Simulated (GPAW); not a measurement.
# Ti (Titanium, P6_3/mmc): the Ti K absorption edge

Aim: the near-edge shape at the Ti K edge of Ti (Titanium, P6_3/mmc), and what the core hole does to it.

Program: GPAW 26.7.0. Level of theory: X-ray absorption from dipole matrix elements to empty bands, plane-wave PAW LDA. Results are calculated unless marked as measured.

## 1. The starting structure

The structure is hexagonal, space group P6_3/mmc (No. 194). Conventional cell: a = 2.950 Å, b = 2.950 Å, c = 4.680 Å, α = 90.00°, β = 90.00°, γ = 120.00°. Nearest to Ti lie 12 Ti at 2.89 to 2.95 Å.

## 2. Ground state of the crystal

A plain self-consistent run shows whether there is a gap, which decides the set-up of the core-hole run.

Input file scf.py:

```python
import numpy as np
from ase import Atoms
from ase.parallel import parprint, paropen
from gpaw import GPAW, PW, FermiDirac, Mixer, MixerDif, setup_paths
from gpaw.test import gen
setup_paths.insert(0, '.')
gen('Ti', name='nch1s', xcname='LDA', corehole=(1, 0, 0), write_xml=True)
from gpaw.mpi import world
world.barrier()

atoms = Atoms('Ti2',
    cell=[[2.95, 0, 0],
     [-1.475, 2.55477494, 0],
     [0, 0, 4.68]],
    scaled_positions=[[0.66666667, 0.33333333, 0.75],
     [0.33333333, 0.66666667, 0.25]],
    pbc=True)
atoms.calc = calc = GPAW(legacy_gpaw=True, mode=PW(430), xc='LDA', setups={0: 'nch1s'},
    kpts={'size': (10, 10, 5), 'gamma': True}, occupations=FermiDirac(0.05),
    charge=0, mixer=Mixer(0.1, 5, 50), maxiter=150,
    convergence={'density': 0.0001}, txt='scf.txt')
energy = atoms.get_potential_energy() + calc.get_reference_energy()
ef = calc.get_fermi_level()
out = dict(energy=energy, fermi=ef, forces=atoms.get_forces().tolist())
parprint(f'all-electron energy {energy:.4f} eV, Fermi level {ef:.4f} eV')
ev = np.array([[calc.get_eigenvalues(k, s) for k in range(len(calc.get_ibz_k_points()))] for s in range(calc.get_number_of_spins())])
out['homo'], out['lumo'], out['counts'] = ev[ev < ef].max(), ev[ev > ef].min(), sorted(set((ev < ef).sum((0, 2)).tolist()))
out['filled'] = (ev[:, 0] < ef).sum(1).tolist()
import json
with paropen('out.json', 'w') as f:
    json.dump(out, f)
```

Command:

```bash
> OMP_NUM_THREADS=1 mpirun -n 4 gpaw python scf.py
```

Numbers of over 12 decimals in the logs are rounded to 6 here.

What it wrote:

```text
Input parameters:
  convergence: {density: 0.0001}
  kpts: {gamma: True,
         size: (10, 10, 5)}
  maxiter: 150
  mixer: {backend: pulay,
          beta: 0.1,
          method: separate,
          nmaxold: 5,
          weight: 50}
  mode: {ecut: 430.0,
         name: pw}
  occupations: {fixmagmom: False,
                name: fermi-dirac,
                width: 0.05}
  setups: {0: nch1s}

Initialize ...

[... PAW data sets ...]

Reference energy: -46347.898112  # eV

Spin-paired calculation

[... convergence settings ...]
Symmetries present (total): 6
  [... symmetry matrices ...]

500 k-points: 10 x 10 x 5 Monkhorst-Pack grid + [1/20,1/20,0.000000]
58 k-points in the irreducible part of the Brillouin zone
       k-points in crystal coordinates                weights
   0:     0.00000000    0.00000000    0.00000000          1/500
   1:     0.00000000    0.00000000    0.20000000          2/500
   2:     0.00000000    0.00000000    0.40000000          2/500
   3:     0.10000000    0.00000000   -0.40000000          6/500
   4:     0.10000000    0.00000000   -0.20000000          6/500
   5:     0.10000000    0.00000000    0.00000000          6/500
   6:     0.10000000    0.00000000    0.20000000          6/500
   7:     0.10000000    0.00000000    0.40000000          6/500
   8:     0.20000000   -0.10000000    0.00000000          6/500
   9:     0.20000000   -0.10000000    0.20000000         12/500
          ...
  57:     0.50000000    0.50000000    0.40000000          6/500

Wave functions: Plane wave expansion
  Cutoff energy: 430.000 eV
  Number of coefficients (min, max): 688, 731
  Pulay-stress correction: 0.000000 eV/Ang^3 (de/decut=0.000000)
  Using FFTW library
  Wavefunction extrapolation:
    Improved wavefunction reuse through dual PAW basis

Occupation numbers: Fermi-Dirac:
  width: 0.0500  # eV

Eigensolver
   Davidson(niter=2)

Densities:
  Coarse grid: 15*15*24 grid
  Fine grid: 30*30*48 grid
  Total Charge: 0.000000

Density mixing:
  Method: separate
  Backend: pulay
  Linear mixing parameter: 0.1
  old densities: 5
  Width of damping distribution: 1.1
  Damping of long wavelength oscillations: 50

[... Hamiltonian set-up ...]
Number of atoms: 2
Number of atomic orbitals: 26
Number of bands in calculation: 19
Number of valence electrons: 24
Bands to converge: occupied

... initialized

Initializing position-dependent things.

Density initialized from atomic densities
Creating initial wave functions:
  19 bands from LCAO basis set

          Ti

        Ti

Atomic positions and initial magnetic moments

Positions:
   0 Ti     1.475000    0.851592    3.510000    ( 0.0000,  0.0000,  0.0000)
   1 Ti    -0.000000    1.703183    1.170000    ( 0.0000,  0.0000,  0.0000)

Unit cell:
           periodic     x           y           z      points  spacing
  1. axis:    yes    2.950000    0.000000    0.000000    15     0.1703
  2. axis:    yes   -1.475000    2.554775    0.000000    15     0.1703
  3. axis:    yes    0.000000    0.000000    4.680000    24     0.1950

  Lengths:   2.950000   2.950000   4.680000
  Angles:   90.000000  90.000000 120.000000

Effective grid spacing dv^(1/3) = 0.1869

iter:   1   -15.199024
iter:   2   -15.025122   -1.76  -1.38
iter:   3   -14.776960   -0.59  -1.44
iter:   4   -15.693077   -0.34  -2.03
iter:   5   -14.899564   -1.17  -1.43
iter:   6   -14.772941   -1.29  -1.73
iter:   7   -14.771291   -2.19  -2.12
iter:   8   -14.762117c  -2.32  -2.24
iter:   9   -14.763952c  -3.41  -2.52
iter:  10   -14.763840c  -4.11  -2.52
iter:  11   -14.765689c  -4.13  -2.55
iter:  12   -14.760480c  -2.63  -2.49
iter:  13   -14.760642c  -3.53  -3.40
iter:  14   -14.760671c  -4.58  -4.04c
iter:  15   -14.760683c  -5.24  -3.64
iter:  16   -14.760743c  -5.02  -3.58
iter:  17   -14.760664c  -4.60  -3.36
iter:  18   -14.760672c  -4.87  -3.94
iter:  19   -14.760668c  -5.35  -4.33c
iter:  20   -14.760685c  -4.86  -3.90
iter:  21   -14.760669c  -6.00  -3.91
iter:  22   -14.760670c  -7.36  -4.47c
iter:  23   -14.760667c  -6.06  -4.41c
iter:  24   -14.760667c  -7.36  -4.72c
iter:  25   -14.760674c  -5.78  -4.75c
iter:  26   -14.760671c  -7.41c -4.21c

Converged after 26 iterations.

Dipole moment: (-0.000000, 0.000000, -0.000001) |e|*Ang

Energy contributions relative to reference atoms: (reference = -46347.898112)

Kinetic:         +7.421379
Potential:       -7.656280
External:        +0.000000
XC:             -14.513288
Entropy (-ST):   -0.016913
Local:           -0.004026
SIC:             +0.000000
--------------------------
Free energy:    -14.769128
Extrapolated:   -14.760671

Showing only first 2 kpts
 Kpt  Band  Eigenvalues  Occupancy
  0    10      8.81609    0.00000
  0    11      8.81611    0.00000
  0    12      8.87022    0.00000
  0    13      8.92021    0.00000

  1    10      8.39453    0.00221
  1    11      8.69665    0.00001
  1    12      8.69667    0.00001
  1    13      8.74584    0.00000

Fermi level: 8.05412

No gap
No difference between direct/indirect transitions

Forces in eV/Ang:
  0 Ti   -0.00000   -0.00000   -0.00000
  1 Ti    0.00000    0.00000    0.00000
Scalar-relativistic atomic LDA calculation for Ti (Titanium, Z=22)
Core hole in 1s state (1s occupation: 2.0)
600 radial gridpoints.
|------------------------------------------------|
|------------------------------------------------|
[... the atom generator's iteration count ...]

Energy contributions:
-------------------------
Kinetic:     +858.169401
XC:           -40.035523
Potential:  -1669.760805
-------------------------
Total:       -851.626927

state      eigenvalue         ekin         rmax
-----------------------------------------------
1s^2.0 :  -178.412898   235.142209        0.046
2s^2.0 :   -19.674824    40.676506        0.270
2p^6.0 :   -16.315972    39.591103        0.219
3s^2.0 :    -2.287902     8.427789        0.869
3p^6.0 :    -1.425558     7.161594        0.900
3d^2.0 :    -0.164024     3.704740        0.977
4s^2.0 :    -0.168799     0.875365        2.882
4p^0.0 :    -0.056429     0.465286        3.811
-----------------------------------------------
(units: Bohr and Hartree)

Generating PAW setup
Kinetic energy of the core from tauc = 793.509929
Cutoffs:
rc(s)=2.400
rc(p)=2.000
rc(d)=2.000
rc(vbar)=1.800
rc(comp)=2.300
rc(nct)=2.400

Kinetic energy of the core states: 789.184048
Charge: 0.0
Core electrons: 10.0
Valence electrons: 12.0
Pseudo-core charge: 0.000001
Shape function alpha=1.890
Pseudo-electron charge 6.382666
state    eigenvalue         norm
--------------------------------
3s(2) :    -2.287902     0.302066
4s(2) :    -0.168799     0.990650
3p(6) :    -1.425558     0.436626
4p(0) :    -0.056429     0.981035
3d(2) :    -0.164024     0.588737
*d    :     0.835976
--------------------------------

Diagonalizing with gridspacing h=0.050

state   all-electron     PAW
-------------------------------
3s:      -2.287902    -2.288205
3p:      -1.425558    -1.426242
3d:      -0.164024    -0.164519
*f:                    0.065395
-------------------------------
all-electron energy -46362.6588 eV, Fermi level 8.0541 eV
```

Wall time 10 s (4 MPI ranks of Arm Neoverse V1, shared host); peak memory 0.17 GiB.

The mesh shows no gap, so the system is treated as a metal and the core electron is put at the Fermi level (neutral cell).

## 3. Spectrum without a core hole, Ti atom 1

Without a hole the spectrum is the empty density of states of the right symmetry on the absorber, weighted by matrix elements. It needs only the small cell and serves as the baseline. The data set with a hole of occupation 0 only carries the core orbital.

The absorber has 6 Ti at 2.89 Å and 6 Ti at 2.95 Å (anticuboctahedral, as in hcp, site symmetry -6m2).

Input file xas.py:

```python
import numpy as np
from ase import Atoms
from ase.parallel import parprint, paropen
from gpaw import GPAW, PW, FermiDirac, Mixer, MixerDif, setup_paths
from gpaw.test import gen
setup_paths.insert(0, '.')
gen('Ti', name='nch1s', xcname='LDA', corehole=(1, 0, 0), write_xml=True)
from gpaw.mpi import world
world.barrier()

atoms = Atoms('Ti2',
    cell=[[2.95, 0, 0],
     [-1.475, 2.55477494, 0],
     [0, 0, 4.68]],
    scaled_positions=[[0.66666667, 0.33333333, 0.75],
     [0.33333333, 0.66666667, 0.25]],
    pbc=True)
atoms.calc = calc = GPAW(legacy_gpaw=True, mode=PW(430), xc='LDA', setups={0: 'nch1s'},
    kpts={'size': (13, 13, 7), 'gamma': True}, occupations=FermiDirac(0.1),
    charge=0, mixer=Mixer(0.1, 5, 50), maxiter=150,
    convergence={'density': 0.0001}, txt='scf.txt')
energy = atoms.get_potential_energy() + calc.get_reference_energy()
ef = calc.get_fermi_level()
out = dict(energy=energy, fermi=ef, forces=atoms.get_forces().tolist())
parprint(f'all-electron energy {energy:.4f} eV, Fermi level {ef:.4f} eV')
ev = np.array([[calc.get_eigenvalues(k, s) for k in range(len(calc.get_ibz_k_points()))] for s in range(calc.get_number_of_spins())])
out['homo'], out['lumo'], out['counts'] = ev[ev < ef].max(), ev[ev > ef].min(), sorted(set((ev < ef).sum((0, 2)).tolist()))
out['filled'] = (ev[:, 0] < ef).sum(1).tolist()

from ase.units import Ha
from gpaw.xas import dipole_matrix_elements
nb = int(calc.get_number_of_electrons() / 2) + 34
top = nb
nscf = calc.fixed_density(kpts={'size': (7, 7, 4), 'gamma': True},
    convergence={'eigenstates': 1.0}, txt='nscf.txt')
nscf.diagonalize_full_hamiltonian(nbands=nb)
cell = atoms.cell.array
ops = [cell.T @ U.T @ np.linalg.inv(cell.T) for U in nscf.wfs.kd.symmetry.op_scc]
E = np.arange(-25, 34, 0.1)
fwhm = np.interp(E, [4, 25], [0.94, 3.5])
Y, X, zero, highest = 0, 0, 1e9, 1e9
for spin in range(nscf.get_number_of_spins()):
    wfs = nscf.wfs
    A = dipole_matrix_elements(wfs.setups[0])
    eps = np.zeros((wfs.kd.nibzkpts, nb))
    d = np.zeros((3, A.shape[1], wfs.kd.nibzkpts, nb), complex)
    for kpt in wfs.kpt_u:
        if kpt.s == spin and 0 in kpt.P_ani:
            eps[kpt.k] = kpt.eps_n * Ha
            d[:, :, kpt.k] = (kpt.weight * wfs.nspins / 2) ** 0.5 * np.inner(A, kpt.P_ani[0])
    world.sum(eps)
    world.sum(d)
    T = np.einsum('amkn,bmkn->abkn', d, d.conj()).real
    T = sum(np.einsum('ai,ijkn,bj->abkn', R, T, R) for R in ops) / len(ops)
    empty = eps > ef
    zero, highest = min(zero, eps[empty].min()), min(highest, eps[:, top - 1].min())
    lines = [(eps, T, empty)] if spin == 0 else lines + [(eps, T, empty)]
for eps, T, empty in lines:
    f = np.einsum('aakn->akn', T).reshape(3, -1)
    x = eps.ravel() - zero
    w = np.interp(x, E, fwhm) / 2.35482
    g = np.exp(-0.5 * ((E[:, None] - x) / w) ** 2) / (w * (2 * np.pi) ** 0.5)
    Y = Y + (f * empty.ravel()) @ g.T
    X = X + (f * ~empty.ravel()) @ g.T
out.update(E=E.round(2).tolist(), xas=Y.tolist(), xes=X.tolist(), zero=zero, valid=highest - zero, nk=len(eps), nb=nb)
for i in range(0, len(E), 10):
    parprint(f'{E[i]:7.2f}', *(f'{v:10.3e}' for v in Y[:, i]))
import json
with paropen('out.json', 'w') as f:
    json.dump(out, f)
```

Command:

```bash
> OMP_NUM_THREADS=1 mpirun -n 4 gpaw python xas.py
```

What it wrote:

```text
Input parameters:
  convergence: {density: 0.0001}
  kpts: {gamma: True,
         size: (13, 13, 7)}
  maxiter: 150
  mixer: {backend: pulay,
          beta: 0.1,
          method: separate,
          nmaxold: 5,
          weight: 50}
  mode: {ecut: 430.0,
         name: pw}
  occupations: {fixmagmom: False,
                name: fermi-dirac,
                width: 0.1}
  setups: {0: nch1s}

Initialize ...

[...]
*d    :     0.835976
--------------------------------

Diagonalizing with gridspacing h=0.050

state   all-electron     PAW
-------------------------------
3s:      -2.287902    -2.288205
3p:      -1.425558    -1.426242
3d:      -0.164024    -0.164519
*f:                    0.065395
-------------------------------
all-electron energy -46362.6561 eV, Fermi level 8.0421 eV
[...]
32.00  6.031e-07  6.031e-07  4.900e-07
  33.00  6.271e-07  6.271e-07  4.756e-07
[key lines of the parts left out:]
Converged after 20 iterations.
Dipole moment: (0.000001, -0.000000, 0.000001) |e|*Ang
Free energy:    -14.798750
Fermi level: 8.04205
```

Run time: 22 s. Hardware: 4 MPI ranks; peak memory 0.24 GiB; 89 s of CPU time.

The Ti K spectrum, Ti atom 1, no core hole (energy from the lowest empty level; intensity scaled to a mean of 1 over the first 20 eV; polarised curves are means over the symmetry-equivalent atoms):

| E (eV) | isotropic | ε ⊥ c | ε ∥ c |
| --- | --- | --- | --- |
| -2.0 | 0.00 | 0.00 | 0.00 |
| -1.4 | 0.00 | 0.00 | 0.00 |
| -0.8 | 0.04 | 0.04 | 0.06 |
| -0.2 | 0.55 | 0.47 | 0.71 |
| 0.4 | 1.36 | 1.12 | 1.82 |
| 1.0 | 1.37 | 1.25 | 1.60 |
| 1.6 | 0.58 | 0.63 | 0.48 |
| 2.2 | 0.19 | 0.23 | 0.13 |
| 2.8 | 0.21 | 0.22 | 0.19 |
| 3.4 | 0.40 | 0.41 | 0.38 |
| 4.0 | 0.46 | 0.43 | 0.52 |
| 4.6 | 0.68 | 0.64 | 0.74 |
| 5.2 | 0.82 | 0.86 | 0.74 |
| 5.8 | 0.68 | 0.67 | 0.70 |
| 6.4 | 0.50 | 0.48 | 0.54 |
| 7.0 | 0.43 | 0.48 | 0.33 |
| 7.6 | 0.53 | 0.58 | 0.44 |
| 8.2 | 0.73 | 0.67 | 0.84 |
| 8.8 | 0.92 | 0.86 | 1.06 |
| 9.4 | 1.14 | 1.12 | 1.18 |
| 10.0 | 1.37 | 1.35 | 1.42 |
| 10.6 | 1.45 | 1.47 | 1.41 |
| 11.2 | 1.29 | 1.41 | 1.03 |
| 11.8 | 1.16 | 1.37 | 0.73 |
| 12.4 | 1.22 | 1.43 | 0.79 |
| 13.0 | 1.35 | 1.46 | 1.11 |
| 13.6 | 1.46 | 1.45 | 1.48 |
| 14.2 | 1.51 | 1.40 | 1.73 |
| 14.8 | 1.45 | 1.29 | 1.78 |
| 15.4 | 1.37 | 1.20 | 1.70 |
| 16.0 | 1.33 | 1.20 | 1.58 |
| 16.6 | 1.31 | 1.25 | 1.45 |
| 17.2 | 1.27 | 1.26 | 1.30 |
| 17.8 | 1.21 | 1.24 | 1.16 |
| 18.4 | 1.16 | 1.21 | 1.06 |
| 19.0 | 1.10 | 1.16 | 0.98 |
| 19.6 | 1.04 | 1.09 | 0.93 |
| 20.2 | 0.98 | 1.01 | 0.91 |
| 20.8 | 0.93 | 0.94 | 0.92 |
| 21.4 | 0.90 | 0.88 | 0.94 |
| 22.0 | 0.88 | 0.85 | 0.95 |
| 22.6 | 0.87 | 0.84 | 0.93 |
| 23.2 | 0.87 | 0.85 | 0.90 |
| 23.8 | 0.87 | 0.87 | 0.87 |
| 24.4 | 0.88 | 0.89 | 0.86 |
| 25.0 | 0.89 | 0.90 | 0.86 |
| 25.6 | 0.88 | 0.89 | 0.87 |
| 26.2 | 0.87 | 0.88 | 0.86 |
| 26.8 | 0.84 | 0.84 | 0.84 |
| 27.4 | 0.80 | 0.80 | 0.81 |
| 28.0 | 0.77 | 0.76 | 0.80 |
| 28.6 | 0.76 | 0.74 | 0.82 |
| 29.2 | 0.79 | 0.75 | 0.86 |
| 29.8 | 0.84 | 0.81 | 0.91 |
| 30.4 | 0.92 | 0.91 | 0.95 |
| 31.0 | 1.02 | 1.04 | 0.98 |
| 31.6 | 1.10 | 1.15 | 0.99 |

Main maxima below 30 eV (height): 0.7 eV (1.48), 5.2 eV (0.82), 10.5 eV (1.46) and 14.1 eV (1.51). A K edge sees empty p states, which here mix into the lowest empty bands, so that weight starts at the zero.

The same matrix elements for filled bands give the Ti K emission of Ti atom 1 (ground-state approximation; energy from the lowest empty level, largest value 1):

| E (eV) | emission |
| --- | --- |
| -24.00 | 0.00 |
| -23.25 | 0.00 |
| -22.50 | 0.00 |
| -21.75 | 0.00 |
| -21.00 | 0.00 |
| -20.25 | 0.00 |
| -19.50 | 0.00 |
| -18.75 | 0.00 |
| -18.00 | 0.00 |
| -17.25 | 0.00 |
| -16.50 | 0.00 |
| -15.75 | 0.00 |
| -15.00 | 0.00 |
| -14.25 | 0.00 |
| -13.50 | 0.00 |
| -12.75 | 0.00 |
| -12.00 | 0.00 |
| -11.25 | 0.00 |
| -10.50 | 0.00 |
| -9.75 | 0.00 |
| -9.00 | 0.00 |
| -8.25 | 0.00 |
| -7.50 | 0.00 |
| -6.75 | 0.00 |
| -6.00 | 0.01 |
| -5.25 | 0.04 |
| -4.50 | 0.12 |
| -3.75 | 0.21 |
| -3.00 | 0.43 |
| -2.25 | 0.55 |
| -1.50 | 0.81 |
| -0.75 | 0.98 |
| 0.00 | 0.31 |
| 0.75 | 0.01 |
| 1.50 | 0.00 |
| 2.25 | 0.00 |
| 3.00 | 0.00 |

Emission maxima: -0.8 eV (1.00).

## 4. Supercell without a hole, the energy reference

The photon energy needs a difference of total energies, so the cell and mesh of the coming hole run are first run without a hole.

Changes to scf.py since step 2:

```diff
@@ -10,11 +10,25 @@
 
-atoms = Atoms('Ti2',
-    cell=[[2.95, 0, 0],
-     [-1.475, 2.55477494, 0],
-     [0, 0, 4.68]],
-    scaled_positions=[[0.66666667, 0.33333333, 0.75],
-     [0.33333333, 0.66666667, 0.25]],
+atoms = Atoms('Ti16',
+    cell=[[0, -5.10954988, -4.68],
+     [0, 5.10954988, -4.68],
+     [5.9, 0, 4.68]],
+    scaled_positions=[[0.66666667, 0.83333333, 0.25],
+     [0.16666667, 0.33333333, 0.25],
+     [0.91666667, 0.08333333, 0.75],
+     [0.54166667, 0.20833333, 0.5],
+     [0.29166667, 0.95833333, 0],
+     [0.41666667, 0.58333333, 0.75],
+     [0.04166667, 0.70833333, 0.5],
+     [0.79166667, 0.45833333, 0],
+     [0.70833333, 0.04166667, 0],
+     [0.20833333, 0.54166667, 0],
+     [0.95833333, 0.29166667, 0.5],
+     [0.58333333, 0.41666667, 0.25],
+     [0.33333333, 0.16666667, 0.75],
+     [0.45833333, 0.79166667, 0.5],
+     [0.08333333, 0.91666667, 0.25],
+     [0.83333333, 0.66666667, 0.75]],
     pbc=True)
 atoms.calc = calc = GPAW(legacy_gpaw=True, mode=PW(430), xc='LDA', setups={0: 'nch1s'},
-    kpts={'size': (10, 10, 5), 'gamma': True}, occupations=FermiDirac(0.05),
+    kpts={'size': (3, 3, 3), 'gamma': True}, occupations=FermiDirac(0.1),
     charge=0, mixer=Mixer(0.1, 5, 50), maxiter=150,
```

Command:

```bash
> OMP_NUM_THREADS=1 mpirun -n 4 gpaw python scf.py
```

What it wrote:

```text
Input parameters:
  convergence: {density: 0.0001}
  kpts: {gamma: True,
         size: (3, 3, 3)}
  maxiter: 150
  mixer: {backend: pulay,
          beta: 0.1,
          method: separate,
          nmaxold: 5,
          weight: 50}
  mode: {ecut: 430.0,
         name: pw}
  occupations: {fixmagmom: False,
                name: fermi-dirac,
                width: 0.1}
  setups: {0: nch1s}

Initialize ...

[...]
4s(2) :    -0.168799     0.990650
3p(6) :    -1.425558     0.436626
4p(0) :    -0.056429     0.981035
3d(2) :    -0.164024     0.588737
*d    :     0.835976
--------------------------------

Diagonalizing with gridspacing h=0.050

state   all-electron     PAW
-------------------------------
3s:      -2.287902    -2.288205
3p:      -1.425558    -1.426242
3d:      -0.164024    -0.164519
*f:                    0.065395
-------------------------------
all-electron energy -370901.2175 eV, Fermi level 8.0370 eV
[key lines of the parts left out:]
Converged after 24 iterations.
Dipole moment: (-0.000000, 0.000000, -0.000000) |e|*Ang
Free energy:   -118.366202
Fermi level: 8.03698
```

It took 3.1 min on 4 MPI ranks; peak memory 0.43 GiB.

Reference energy: -370901.218 eV with the cores included.

(Part 1 of 3 ends here.)

[Banner, clock and machine lines of the logs are left out without a mark of their own.]

[Logs are printed without paths, hosts, clocks, repeated set-up lines and the standing remarks that a program may print on its own settings, such as how far it seeks lower states.]

[Hosts, paths, dates, database ids (printed as entryN), source tags and the programs' standing remarks are cut or masked in the printed files.]

[Lists of maxima count a maximum above −3 eV only where it reaches 4 % of the highest in the window and stands out from its surroundings by 2 % of it (1.5 % where it reaches 55 %); shoulders and weaker maxima are passed over, and of the rest the first, up to two pre-edge ones and the few strongest are named.]
